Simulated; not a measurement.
# A CdBr2/MgI2 heterostructure: alignment and tunnelling, part 2 of 2

Aim: the band alignment of CdBr2/MgI2 and what a thin layer of the second crystal passes. The lead is CdBr2 1T layers and the layer set into it MgI2 1T layers, on a common net of side 4.0 Å (+0.0 % and -3.9 % against typed lattice constants near PBE's). Layer spacings come from each crystal relaxed along the normal on that net, and the joins take the mean spacing. The first steps treat the bulk crystals alone.

PBE+D3(BJ) DFT, plane waves, PAW files (the session's first sound run).

So far, slowest decay in the lead, at its filling level (Å⁻¹): step 6 (transmission through the layer, stack CdBr2 12 / MgI2 3 …) 0.204.

**7. T(E) of the stack, stack CdBr2 12 / MgI2 6, barrier thickness 13.68 Å**

System of this step: CdBr2 (12) / MgI2 (6). The cell holds 18 atoms: 8 Br, 4 Cd, 4 I and 2 Mg. Its edges and angles: a = 4.000 Å, b = 4.000 Å, c = 38.948 Å, α = 90.0°, β = 90.0°, γ = 120.0°. Regions: 0: CdBr2, 12 atoms (8 Br and 4 Cd); 1: MgI2, 6 atoms (4 I and 2 Mg). The structure's axis is c.

A thicker layer on the same net, with the same lead.

input.yaml

```yaml
crystal:
  lattice:
    - [4.0, 0.0, 0.0]
    - [-2.0, 3.4641016151, 0.0]
    - [0.0, 0.0, 38.9478101818]
  atoms:
    - { symbol: Br, position: [0.3333333333, 0.6666666667, 0.0] }
    - { symbol: Cd, position: [0.0, 0.0, 0.0404439819] }
    - { symbol: Br, position: [0.6666666667, 0.3333333333, 0.0808879638] }
    - { symbol: Br, position: [0.3333333333, 0.6666666667, 0.1609729585] }
    - { symbol: Cd, position: [0.0, 0.0, 0.2014169404] }
    - { symbol: Br, position: [0.6666666667, 0.3333333333, 0.2418609223] }
    - { symbol: Br, position: [0.3333333333, 0.6666666667, 0.3219459171] }
    - { symbol: Cd, position: [0.0, 0.0, 0.362389899] }
    - { symbol: Br, position: [0.6666666667, 0.3333333333, 0.4028338808] }
    - { symbol: Br, position: [0.3333333333, 0.6666666667, 0.4829188756] }
    - { symbol: Cd, position: [0.0, 0.0, 0.5233628575] }
    - { symbol: Br, position: [0.6666666667, 0.3333333333, 0.5638068394] }
    - { symbol: I, position: [0.3333333333, 0.6666666667, 0.6487121725] }
    - { symbol: Mg, position: [0.0, 0.0, 0.6928763782] }
    - { symbol: I, position: [0.6666666667, 0.3333333333, 0.7370405839] }
    - { symbol: I, position: [0.3333333333, 0.6666666667, 0.8267662555] }
    - { symbol: Mg, position: [0.0, 0.0, 0.8709304612] }
    - { symbol: I, position: [0.6666666667, 0.3333333333, 0.9150946669] }
kpoints:
  mp_grid: { grid: [8, 8, 1] }
scf:
  occupations: { method: fixed }
  max_iter: 120
hamiltonian:
  xc: pbe
output:
  eigenvalues: true
  dos: { projected: true, e_range: [-5, 7], de: 0.05 }
  transmission:
    leads: [[4, 7]]
    kpoints: [[0.0, 0.0], [0.0, 0.1042]]
    e_range: [-1.5, 4.8]
    de: 0.08
  write_potential: true
  write_density: true
  volumetric_format: npy
  elf: true
checkpoint:
  write: b6.run
  compress: false
  write_wavefunctions: false
```

On the command line:

```
$ dft run input.yaml --threads 4 --pin off --max-ram 8192MiB --backend cpu --events-out ev --progress --plain --runs-dir out
```

Wall time 27 s (4 threads of Intel Xeon 6975P-C (Granite Rapids), shared host); peak memory 1.9 GiB.

This step gave:

* free energy: -89199.0480 eV
* Fermi energy: 5.461 eV
* gap on the k-mesh: 1.824 eV
* potential step in the lower lead: 11.7 meV

One spin. Transmission, mean over the listed wavevectors against energy, zero at the highest filled level on the SCF mesh:

```
energy (eV)  transmission, mean over the listed wavevectors
      -1.50                                           0.554
      -1.26                                           0.476
      -1.10                                               0
      -0.86                                               0
      -0.62                                               0
      -0.46                                               0
      -0.22                                               0
       0.02                                               0
       0.26                                               0
       0.42                                               0
       0.66                                               0
       0.90                                               0
       1.06                                               0
       1.30                                               0
       1.54                                               0
       1.70                                               0
       1.94                                         0.00213
       2.18                                         0.00347
       2.34                                         0.00434
       2.58                                         0.00436
       2.82                                         0.00256
       2.98                                          3.7e-4
       3.22                                               0
       3.46                                               0
       3.70                                               0
       3.86                                               0
       4.10                                               0
       4.26                                           0.215
       4.34                                               0
       4.50                                               0
       4.66                                           0.172
       4.74                                               0
```

Projected DOS an atom over height of the atomic layer and energy from the Fermi level. Layers: Cd Br Br Cd Br Br Cd Br Br Cd Br I Mg I I Mg I Br; projections on atoms miss part of the total, and the computed bands can run out at the top of the range; a column is the mean of 2 neighbouring layers, the last of those left over.

Ten even steps from '_' (0.00 states/eV) to '@' (2.83 states/eV), each cell a mean:
```
__________________
__________________
__________________
__________________
____________....__
____________....__
__..__..__________
----..----________
__________________
__________________
__________________
__________________
__________________
__________::::::::
____..____**====**
++++@@++++##::::##
::::++::::++::::++
----**----++....++
..::--::..--::::--
....--....--------
::::::::::..____..
..........________
```
Columns: height of the atomic layer (Å) from 2.36 to 37.3 (not evenly spaced); rows upwards: energy from the Fermi level (eV) from -4.97 to 6.92.

Electrostatic potential energy in the ca plane at fractional y = 0.000, with atoms of Cd and Mg within 0.2 Å of it. With pseudopotentials it is smooth inside the atoms' cores, unlike the true potential.

Ten even steps from '0' (-22 eV) to '9' (11 eV), each cell a mean:
```
87200026899999999974000158999999999851000379
98521257999999999986312478999999999874113689
98876688999999999998766789999999999987667899
88988898889999999889888988899999998889888988
88999998888999998889999988889999988889999988
88999998889999998889999988889999988889999988
98888888999999999998888889999999999988888899
98753468999999999987534689999999999986435789
97410037899999999985100268999999999862001589
86200015899999999973000148999999999841000379
```
Columns run along c (16.0 Å, from fractional 0.00 to 0.41 of the cell; values clipped at the 3rd and 97th percentile), rows up along a (4.0 Å). Atoms in or near the plane, at fractional coordinates: Cd at (0.04, 0.00), Cd at (0.20, 0.00), Cd at (0.36, 0.00).

ELF in the ca plane at fractional y = 0.000, with atoms of Cd and Mg within 0.2 Å of it. It is the smooth field of the valence electrons, not physical close to the nuclei.

Values, 6 rows by 16 columns, each cell a mean:
```
0.16 0.56 0.29 0.07 0.01 0.03 0.11 0.47 0.42 0.10 0.02 0.01 0.08 0.33 0.54 0.14
0.31 0.18 0.22 0.42 0.09 0.23 0.39 0.18 0.18 0.41 0.19 0.12 0.43 0.20 0.18 0.34
0.66 0.14 0.47 0.73 0.20 0.45 0.73 0.25 0.30 0.74 0.39 0.26 0.74 0.41 0.16 0.69
0.59 0.13 0.41 0.69 0.18 0.41 0.67 0.21 0.26 0.69 0.35 0.23 0.70 0.35 0.15 0.62
0.21 0.27 0.19 0.27 0.06 0.14 0.25 0.23 0.22 0.26 0.12 0.07 0.27 0.20 0.26 0.23
0.18 0.67 0.33 0.05 0.01 0.01 0.10 0.56 0.50 0.08 0.01 0.01 0.06 0.39 0.64 0.15
```
Columns run along c (16.0 Å, from fractional 0.00 to 0.41 of the cell), rows up along a (4.0 Å). Atoms in or near the plane, at fractional coordinates: Cd at (0.04, 0.00), Cd at (0.20, 0.00), Cd at (0.36, 0.00).

Valence density in the ca plane at fractional y = 0.000, with atoms of Cd and Mg within 0.2 Å of it. It is the smooth field of the valence electrons, not physical close to the nuclei.

Ten steps, logarithmic in the rise over the least value, from '0' (0 e/Å³) to '9' (25 e/Å³), each cell a mean:
```
00000000016873000000000000001687200000000000
00000000001320000000000000000132000000000000
00000011100000111000000001110000011100000000
00000111110000111110000011111000011110000001
00000122110001112110000112211000111211000011
00000111110000111110000011111000111111000011
00000111110000111100000011110000011110000001
00000000000100000000000000000010000000000000
00000000013651000000000000001465100000000000
00000000017984000000000000002798300000000000
```
Columns run along c (16.0 Å, from fractional 0.59 to 1.00 of the cell), rows up along a (4.0 Å). Atoms in or near the plane, at fractional coordinates: Mg at (0.69, 0.00), Mg at (0.87, 0.00).

At the listed wavevectors the lead's channels close after -1.18 eV and open again at +1.78 eV (grid energies). At +1.98 eV, 0.2 eV over the upper of these grid energies, the mean transmission is 0.0024, and at -1.38 eV it is 0.36. In the worse lead the potential repeats within 12 meV, which the program lets pass.

**8. Band offsets**

This step: Band offsets by the line-up of averaged potentials, PBE DFT, plane waves, PAW files.

The middles of both crystals in the thickest stack are taken as bulk-like. The averaged potential there ties each bulk run's band edges to one scale.

align.yaml

```yaml
offset:
  left: { bulk: { run: CdBr2.run }, window: [6.855, 15.277], period: 6.2695 }
  right: { bulk: { run: MgI2.run }, window: [26.906, 33.841], period: 6.9348 }
  interface: { run: b6.run, axis: 3 }
```

On the command line:

```
$ dft align-bands align.yaml -- --threads 4 --pin off
```

Wall time 0.08 s (4 threads).

Numbers from this step:

```
valence-band offset                            : 1.128 eV
conduction-band offset                         : 1.712 eV
line-up of the mean potentials                 : 1.629 eV
climb of the potential across the left window  : -3.49e-6 eV
climb of the potential across the right window : -6.60e-4 eV
```

The valence offset is +1.13 eV. Inside the windows the averaged potential varies by 0.0039 eV at most, within the program's limit of 0.03 eV. By hand: the valence edge lies +0.602 eV from the mean potential in the first crystal and +0.101 eV in the second, and the means differ by +1.629 eV across the join, so the offset is (+0.101) − (+0.602) + (+1.629) = +1.128 eV.

**9. The alignment as a diagram**

This step: Band alignment, PBE DFT, plane waves, PAW files.

No new run: the edges on one scale.

The band alignment (eV, zero at the valence edge of the left side):

```
             conduction bottom  valence top
CdBr2 (PBE)               2.81         0.00
 MgI2 (PBE)               4.52         1.13
```

**10. A repeat with changed settings**

This step: PBE DFT, plane waves, PAW files; ballistic transmission by layer matching, the first crystal as both leads; changed: basis.ecutwfc = "25.7 Ry".

System of this step: CdBr2 (12) / MgI2 (3). The cell holds 15 atoms: 8 Br, 4 Cd, 2 I and 1 Mg. Cell: a = 4.000 Å, b = 4.000 Å, c = 32.013 Å, α = 90.0°, β = 90.0°, γ = 120.0°. Regions: 0: CdBr2, 12 atoms (8 Br and 4 Cd); 1: MgI2, 3 atoms (2 I and 1 Mg). The structure's axis is c.

This run repeats an earlier one, its twin (the barrier run, CdBr2 12 / MgI2 3), with one setting changed (basis.ecutwfc; files written aside). It is meant to test whether the cutoff is converged. Where the input is shown as a difference, that is against the step before, not the twin.

input.yaml

```yaml
crystal:
  lattice:
    - [4.0, 0.0, 0.0]
    - [-2.0, 3.4641016151, 0.0]
    - [0.0, 0.0, 32.0129935573]
  atoms:
    - { symbol: Br, position: [0.3333333333, 0.6666666667, 0.0] }
    - { symbol: Cd, position: [0.0, 0.0, 0.0492051619] }
    - { symbol: Br, position: [0.6666666667, 0.3333333333, 0.0984103237] }
    - { symbol: Br, position: [0.3333333333, 0.6666666667, 0.1958437352] }
    - { symbol: Cd, position: [0.0, 0.0, 0.2450488971] }
    - { symbol: Br, position: [0.6666666667, 0.3333333333, 0.2942540589] }
    - { symbol: Br, position: [0.3333333333, 0.6666666667, 0.3916874704] }
    - { symbol: Cd, position: [0.0, 0.0, 0.4408926323] }
    - { symbol: Br, position: [0.6666666667, 0.3333333333, 0.4900977941] }
    - { symbol: Br, position: [0.3333333333, 0.6666666667, 0.5875312056] }
    - { symbol: Cd, position: [0.0, 0.0, 0.6367363675] }
    - { symbol: Br, position: [0.6666666667, 0.3333333333, 0.6859415293] }
    - { symbol: I, position: [0.3333333333, 0.6666666667, 0.7892394853] }
    - { symbol: Mg, position: [0.0, 0.0, 0.8429707647] }
    - { symbol: I, position: [0.6666666667, 0.3333333333, 0.896702044] }
kpoints:
  mp_grid: { grid: [8, 8, 1] }
scf:
  occupations: { method: fixed }
  max_iter: 120
hamiltonian:
  xc: pbe
output:
  eigenvalues: true
  transmission:
    leads: [[4, 7]]
    kpoints: [[0.0, 0.0], [0.0, 0.1042]]
    e_range: [-1.5, 4.8]
    de: 0.08
  write_potential: true
  write_density: true
  volumetric_format: npy
basis:
  ecutwfc: "25.7 Ry"
```

On the command line:

```
$ dft run input.yaml --threads 4 --pin off --max-ram 8192MiB --backend cpu --events-out ev --progress --plain --runs-dir out
```

Run time: 13 s. Hardware: 4 threads; peak memory 1.1 GiB; 41 s of CPU time.

This number moved little. The mean transmission between -1.50 and +4.74 eV is 0.0439 against 0.0439 in the twin: no change within 1 %, at 0.71 times the CPU time.

The two runs compared:

```
              quantity   this run  sound run  difference
      free energy (eV)  -72246.34  -72246.37      0.0303
     Fermi energy (eV)     5.3614     5.3611      3.3e-4
gap on the k-mesh (eV)     1.8332     1.8323      8.9e-4
```

**11. What came out**

```json
{
 "valence-band offset (barrier less lead)": "1.13 eV",
 "conduction-band offset (barrier less lead)": "1.71 eV"
}
```

In words: On joins as laid the valence offset is +1.13 eV and the conduction offset +1.71 eV. The gaps are staggered (type II): the layer blocks electrons and collects holes. The offsets join the lowest edges, whatever their valley, so carriers of one wavevector can meet a higher barrier. A semilocal functional narrows gaps, and that error enters the offsets. The transmission is the mean over the listed wavevectors alone, without spin-orbit coupling.

[Logs are printed without paths, hosts, clocks, repeated set-up lines and the standing remarks that a program may print on its own settings, such as how far it seeks lower states.]

[Hosts, paths, dates, database ids (printed as entryN), source tags and the programs' standing remarks are cut or masked in the printed files.]
